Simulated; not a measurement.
# The potential step between two gates: 1T-SnS2 3 layers, AA

Two oppositely charged gates put a neutral stack in a displacement field D. The voltage between them is D/ε₀ times an electrical distance, shorter than the real one because the stack screens.

How it was computed: unnamed code, plane waves with PAW datasets (the program's set soft_2), PBE-D3(BJ); isolated slab, charged sheets 4 Å from the outer atoms behind model barriers, atoms held. Voltages count from the uncharged case.

| run | D/ε₀ (V/nm) | step in an electron's potential, upper less lower gate (eV) |
| --- | --- | --- |
| run 1 | −3.619 | −2.916 |
| run 2 | −1.810 | −1.460 |
| run 3 | 0.000 | 0.000 |
| run 4 | 1.810 | 1.460 |
| run 5 | 3.619 | 2.916 |
| run 6 | 5.428 | ? |

**Question.** What value belongs in the row marked “?”, and how far can the other rows tell?

A least-squares line through the 5 rows shown has slope 0.8059 and intercept 0.0000; no row lies more than 0.001 eV off it. The size of the slope, 0.806 nm, is the electrical distance; the sheets are 2.259 nm apart, and screening reaches beyond the outer atoms. At 5.428 it gives 0.8059 × 5.428 + 0.0000 = 4.374 eV, beyond the rows fitted. Rounding and scatter of the rows alone allow about ±0.002 eV there.

The run itself gives 4.364 eV: a miss of −0.010 eV, or 0.2 % of the value. Screening stays linear to within 1 % over this range.

**Limits.** The gates are model sheets, not atoms.

Measured cost of this study's runs, whether or not they are used above (PBE-D3(BJ), SnS2, 9 atoms, cutoff 420 eV), all on 4 threads of Intel Xeon Platinum 8375C at 2.90GHz (Ice Lake), shared host:

| run | k-mesh | runs | wall time |
| --- | --- | --- | --- |
| cell relaxation | 12×12×1 | 1 | 2.1 min |
| SCF, bands and DOS | 24×24×1 | 3 | 46 to 96 s each |
| SCF and bands | 24×24×1 | 3 | 92 to 97 s each |
